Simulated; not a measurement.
# Al2InSb2As (zincblende [001] superlattice): band gap by G0W0 on PBEsol, part 2 of 3

How far does one-shot GW move the PBEsol gap of Al2InSb2As (zincblende [001] superlattice)?

PBEsol, then G0W0 on it, plane waves, PAW. Known limits of the many-body steps: finite bands, screening cutoff and k mesh; no spin-orbit coupling in G0W0; d shells not analysed; large ε∞ on the G0W0 mesh.

So far. Step 2 (The PBEsol band structure): Over mesh and path the gap is 0.568 eV, direct, at k = Γ.

## 3. The quasiparticle correction

G0W0 replaces the xc potential by a self-energy built once from the orbitals of the start. Levels are corrected in the window of bands that the input names, at points of the mesh.

This step: G0W0 on PBEsol, plane waves, PAW; PAW set soft_1.

File input.yaml:

```yaml
crystal:
  lattice:
    - [4.3461366241, 0.0, 0.0]
    - [0.0, 4.3295074233, 0.0]
    - [0.0, 0.0, 18.3449029213]
  atoms:
    - { symbol: In, position: [0.0, 0.0, 0.0484018923] }
    - { symbol: As, position: [0.5, 0.0, 0.1303453711] }
    - { symbol: In, position: [0.5, 0.5, 0.2128418106] }
    - { symbol: As, position: [0.0, 0.5, 0.2957213601] }
    - { symbol: Al, position: [0.0, 0.0, 0.3660373664] }
    - { symbol: Sb, position: [0.5, 0.0, 0.4495942021] }
    - { symbol: Al, position: [0.5, 0.5, 0.5336805127] }
    - { symbol: Sb, position: [0.0, 0.5, 0.6176473286] }
    - { symbol: Al, position: [0.0, 0.0, 0.7019290415] }
    - { symbol: Sb, position: [0.5, 0.0, 0.7858660113] }
    - { symbol: Al, position: [0.5, 0.5, 0.8703319099] }
    - { symbol: Sb, position: [0.0, 0.5, 0.9532408047] }
kpoints:
  mp_grid: { grid: [4, 4, 2] }
hamiltonian:
  xc: pbesol
  pseudopotentials: { kind: paw, paw: { folder: soft_1 }, xc_functional: pbe }
scf:
  occupations: { method: fixed }
gw:
  n_empty_bands: 1439
  ecut_chi: 150.0
  qp_bands: [v4, c4]
  qp_kpoints: band_edges
  screening: { model: contour_deformation }
```

Launch:

```
> dft run input.yaml --threads 3 --pin off --max-ram 92160MiB --backend cuda --events-out ev --progress --plain --runs-dir out --devices 1 --max-vram 13GiB
```

Numbers of over 12 decimals in the logs are rounded to 6 here.

Log:

```text
GPUs: using 1 of 1 available (devices: 1).
[...]
GPU FFT provider: cuFFT
GPU libraries: cuBLAS 13.8.2, cuFFT 12.4.0, cuSOLVER 12.3.4
Crystal: 12 atoms, lattice volume = 345.189 Å³
Basis set: ecut = 420 eV, 6761 PW (Γ)
Bands: 77, of which v1, the nominal top of the filled ones, is band 64 counted from 1 (63 counted from 0)
Symmetry: 4 space group operations
[...]
k-points: 18 of 32
[...]
GPU buffer pool allocated for 112500 grid points (all kernels)
[...]
SCF iter   1: F=—  HF=-48410.206325 eV  |F-HF|=—  |Δ(HF+E_count)|=         —  Δρ=2.82e-2  dr2=4.84e0  ethr=3.10e-3  ⟨swp⟩=5.0  Hψ=4702  notcnv=0  defer=172
[...]
SCF iter  10: F=-48409.382961 eV  HF=-48409.382961 eV  |F-HF|=4.30e-8  |Δ(HF+E_count)|=   5.01e-7  Δρ=3.09e-6  dr2=4.74e-8  ethr=7.81e-11  ⟨swp⟩=12.6  Hψ=6041  notcnv=0
SCF 1 converged in 10 iterations: F = -48409.382961 eV  dr2 = 4.74e-8
[...]
NSCF: frozen V_eff on 18 k-points
the band table was solved once the SCF had ended and its energy, with any forces and stress, was formed, with the checks that follow a solve (5274 applications of the Hamiltonian). They found nothing against the state; the energy, forces and stress were not computed again (output.eigenvalues in the input reference)
[...]
G₀W₀ screening: q 1/18
[... further progress lines ...]
SCF converged after 10 iterations
Free energy (F): -48409.382961 eV
[...]
Internal energy: -48409.382961 eV  (E = F + TS)
E sigma→0 (E₀):  -48409.382961 eV
Fermi energy:    6.697307 eV
[...]
--- Band table (eV; the first three rows and the last of 18) ---
  k-point 0: bands = [... 60 lower, 5.9182, 6.5063, 6.5498, 6.6973, 7.2618, 7.6400, 7.9249, 8.0181, ... 9 higher]
  k-point 1: bands = [... 60 lower, 6.1451, 6.2093, 6.3385, 6.5906, 7.6137, 7.7507, 7.9638, 8.1152, ... 9 higher]
  k-point 2: bands = [... 60 lower, 5.8171, 5.8476, 5.9728, 6.3353, 7.8003, 8.1591, 8.3276, 8.6189, ... 9 higher]
  k-point 17: bands = [... 60 lower, 4.1763, 4.1984, 4.2149, 4.2435, 8.1367, 8.1582, 8.3116, 8.3187, ... 9 higher]
--- G₀W₀: contour deformation, 8 samples at zero and on the imaginary axis and 1 off it, 32 q-points, 1439 empty bands' worth ---
  eigenvalues of the whole cell's RPA ε∞ on this k-mesh (on a slab, of 1 + 4πα/V) = 18.3738, 23.8555, 28.9158; static W/v taken at q = 0 is 0.033657
  gw.qp_kpoints: band_edges: 12 of 18 stored k-points solved, in 1 pass; an edge of the gap read off the rows below is read off those points alone
    valence top: of the k-points left out ik 8 came nearest to being solved in a further pass, in band 64 (counted from 1, as in the quasiparticle table): it holds the edge there only if its correction is more favourable than any solved in that band by at least 1.013 eV; those differ by 0.051 eV
    conduction bottom: of the k-points left out ik 11 came nearest to being solved in a further pass, in band 65 (counted from 1, as in the quasiparticle table): it holds the edge there only if its correction is more favourable than any solved in that band by at least 0.894 eV; those differ by 0.153 eV
  `?` marks the rows in doubt; gw_qp.tsv's column doubts and the gw_qp event give each row's grounds
    ik  band        ε_KS         Σx   Σc(E_QP)       V_xc       Z   E_QP_lin       E_QP  E_QP is
     0    61      5.9182   -14.3293     1.0718   -12.7687  0.7422     5.4065     5.4294  root
     0    62      6.5063   -14.6184     0.4580   -13.7176  0.7536     6.0497     6.0635  root
     0    63      6.5498   -15.0206     0.8263   -13.7126  0.7507     6.0476     6.0681  root
     0    64      6.6973   -14.8858     0.7471   -13.6746  0.7526     6.2160     6.2333  root
     0    65      7.2618   -10.4778    -3.4225   -14.0455  0.7633     7.4077     7.4070  root
     0    66      7.6400    -5.9025    -3.7261    -9.6452  0.7615     7.6566     7.6566  root
     0    67      7.9249    -6.1536    -3.7089    -9.8905  0.7600     7.9529     7.9529  root
     0    68      8.0181    -6.7471    -3.7932   -10.5792  0.7598     8.0571     8.0570  root
     1    61      6.1451   -14.7166     0.9960   -13.2296  0.7449     5.6311     5.6541  root
     1    62      6.2093   -15.1189     0.9730   -13.6703  0.7453     5.7139     5.7337  root
     1    63      6.3385   -14.5263     0.8707   -13.1682  0.7492     5.8290     5.8512  root
     1    64      6.5906   -14.6543     0.7595   -13.4376  0.7516     6.1169     6.1334  root
     1    65      7.6137    -6.0942    -3.7163    -9.8402  0.7607     7.6435     7.6435  root
     1    66      7.7507    -7.4232    -3.5221   -10.9514  0.7628     7.7568     7.7568  root
     1    67      7.9638    -8.8089    -3.4453   -12.2781  0.7576     7.9877     7.9877  root
     1    68      8.1152    -6.4429    -3.7797   -10.2701  0.7558     8.1628     8.1627  root
     2    61      5.8171   -14.5374     0.8355   -13.2335  0.7462     5.3305     5.3488  root
     2    62      5.8476   -14.6013     1.1410   -12.9606  0.7413     5.3223     5.3481  root
     2    63      5.9728   -14.4289     0.7719   -13.1949  0.7478     5.4936     5.5107  root
     2    64      6.3353   -14.9545     0.9407   -13.5231  0.7477     5.8218     5.8447  root
     2    65      7.8003    -9.3724    -3.5420   -12.9895  0.7604     7.8755     7.8753  root
     2    66      8.1591    -7.6192    -3.7843   -11.4723  0.7599     8.2281     8.2279  root
     2    67      8.3276    -7.0441    -3.8365   -10.9587  0.7568     8.4060     8.4058  root
     2    68      8.6189    -6.5966    -3.9286   -10.5851  0.7531     8.6789     8.6787  root
     3    61      5.8152   -14.4322     0.8500   -13.1154  0.7461     5.3303     5.3484  root
     3    62      5.9005   -14.3953     0.8191   -13.1116  0.7461     5.4185     5.4360  root
     3    63      6.1114   -15.2164     1.0508   -13.6817  0.7443     5.6061     5.6276  root
     3    64      6.2289   -14.6185     0.9649   -13.1562  0.7471     5.7067     5.7315  root
     3    65      7.8125    -9.3816    -3.5523   -13.0119  0.7601     7.8907     7.8904  root
     3    66      8.3015    -6.2461    -3.8535   -10.1412  0.7575     8.3431     8.3430  root
     3    67      8.3747    -7.0884    -3.8810   -11.0196  0.7589     8.4251     8.4250  root
     3    68      8.6053    -8.1022    -3.9344   -12.1710  0.7541     8.7404     8.7397  root
     4    61      5.6102   -14.4513     1.2542   -12.6816  0.7391     5.0634     5.0946  root ?
     4    62      5.6330   -14.4300     1.2343   -12.6827  0.7392     5.0898     5.1200  root
     4    63      5.6503   -14.4410     1.2326   -12.6957  0.7390     5.1077     5.1376  root
     4    64      5.6955   -14.6049     1.2622   -12.8350  0.7371     5.1592     5.1878  root
     4    65      7.8385    -9.3208    -3.6201   -13.0095  0.7600     7.9072     7.9070  root
     4    66      7.9742    -9.2046    -3.6748   -12.9640  0.7592     8.0590     8.0587  root
     4    67      8.3519    -8.2694    -3.7927   -12.1669  0.7534     8.4571     8.4567  root
     4    68      8.4223    -8.1281    -3.8191   -12.0583  0.7534     8.5337     8.5333  root
     5    61      5.6320   -14.4253     1.2349   -12.6774  0.7390     5.0890     5.1191  root
[...]
12    62      5.6628   -14.4333     1.2310   -12.6883  0.7400     5.1179     5.1488  root ?
[...]
13    62      5.6628   -14.4332     1.2309   -12.6882  0.7399     5.1179     5.1487  root ?
[...]
16    65      7.7767    -5.7450    -3.6145    -9.3513  0.7680     7.7685     7.7685  root
    16    66      7.7913    -5.7457    -3.6154    -9.3522  0.7685     7.7824     7.7824  root
    16    67      8.0534    -7.0512    -3.5967   -10.6718  0.7637     8.0774     8.0773  root
    16    68      8.1226    -6.9468    -3.6187   -10.5948  0.7640     8.1519     8.1519  root
    17    61      4.1763   -14.1935     1.7161   -11.9710  0.7184     3.6409     3.6699  root
    17    62      4.1984   -14.1265     1.7215   -11.8898  0.7177     3.6509     3.6832  root
    17    63      4.2149   -13.9628     1.6903   -11.7645  0.7180     3.6770     3.7070  root
    17    64      4.2435   -13.8831     1.6145   -11.7709  0.7206     3.7190     3.7458  root
    17    65      8.1367    -5.7868    -3.7276    -9.5157  0.7613     8.1381     8.1381  root
    17    66      8.1582    -5.7921    -3.7211    -9.5104  0.7621     8.1554     8.1554  root
    17    67      8.3116    -7.2533    -3.6792   -10.9625  0.7592     8.3416     8.3415  root
    17    68      8.3187    -6.1789    -3.7258    -9.8965  0.7655     8.3104     8.3104  root
```

The job ended after 4.7 min (1 × NVIDIA H100 80GB HBM3 (shared by 6 runs) with 3 threads of AMD EPYC 7R13 (Zen 3), shared host; peak memory 10 GiB).

Numbers from this step:

```yaml
bands_summed: 1503
rpa_eps_infinity_on_this_mesh_eigenvalues: 18.37, 23.86, 28.92
plane_waves_in_the_screening_matrix: 1453
q_points_in_the_mesh: 32
g0w0_gap_over_the_corrected_points: 1.174 eV
k_of_the_valence_top: 0, 0, 0
k_of_the_conduction_bottom: 0, 0, 0
starting_gap_on_the_mesh: 0.5645 eV
z_at_the_valence_top: 0.7526
z_at_the_conduction_bottom: 0.7633
least_direct_g0w0_gap_over_the_corrected_points: 1.174 eV
```

Over 12 of 18 irreducible mesh points the G0W0 gap is 1.174 eV, direct, at k = Γ. The PBEsol gap of this run on the mesh is 0.565 eV. The two states that bound the G0W0 gap lie that far apart at the start, so the correction of the gap is 1.174 − 0.565 = +0.609 eV. The start of this run differs from the step before in mesh (6×6×2 and 4×4×2). The program marks 3 of the 96 corrected levels as in doubt (Σc rises), neither edge state among them.

Labels follow the order of the start: v1 is the top filled band, c1 the lowest empty one; levels that stay degenerate share a row, the window can cut a multiplet, doubted levels are not marked in this list, bands outside the window were not corrected, and the list may be a part of the corrected levels. The levels before and after the correction (eV, zero at the valence-band top of each column):

```
           conduction bottom  valence top
Kohn-Sham               0.56         0.00
     G0W0               1.17         0.00
```

```
           level  occupation  energy (eV)
Kohn-Sham   Γ v4           2       -0.779
Kohn-Sham   Γ v3           2       -0.191
Kohn-Sham   Γ v2           2       -0.147
Kohn-Sham   Γ v1           2        0.000
Kohn-Sham   Γ c1           0        0.565
Kohn-Sham   Γ c2           0        0.943
Kohn-Sham   Γ c3           0        1.228
Kohn-Sham   Γ c4           0        1.321
     G0W0   Γ v4           2       -0.804
     G0W0   Γ v3           2       -0.170
     G0W0   Γ v2           2       -0.165
     G0W0   Γ v1           2        0.000
     G0W0   Γ c1           0        1.174
     G0W0   Γ c2           0        1.423
     G0W0   Γ c3           0        1.720
     G0W0   Γ c4           0        1.824
```

The parts of the quasiparticle energy for the two states that bound the G0W0 gap, in eV on the run's own scale (QP = start + Σx + Σc − Vxc, with Σc at the quasiparticle energy):

```
             edge  k  band  start       Σx      Σc      Vxc      Z     QP
      valence top  Γ    64  6.697  −14.886   0.747  −13.675  0.753  6.233
conduction bottom  Γ    65  7.262  −10.478  −3.422  −14.046  0.763  7.407
```

(Continued in part 3 of 3.)

[Paths, hosts, dates, memory and timing lines, banners, echoed tables and standing remarks are left out of the program output.]

[Logs are printed without paths, hosts, clocks, repeated set-up lines and the standing remarks that a program may print on its own settings, such as how far it seeks lower states.]

[Runs of the session that timed out or met a known fault of the program may be left out.]

[Cells called generated may have been cut or substituted from an entry of the Crystallography Open Database or the Materials Project.]

[Hosts, paths, dates, database ids (printed as entryN), source tags and the programs' standing remarks are cut or masked in the printed files.]

[Where an RPA ε∞ is given, it is that of the G0W0 mesh and is not shown converged in it. Names of k-points follow the symmetry that the program found, which can be lower than the space group named. Band edges on a path are those of the sampled points; other points can move an edge, and change direct to indirect where valleys lie close.]

[Hybrid gaps are those of their k-mesh and are not shown converged in it.]
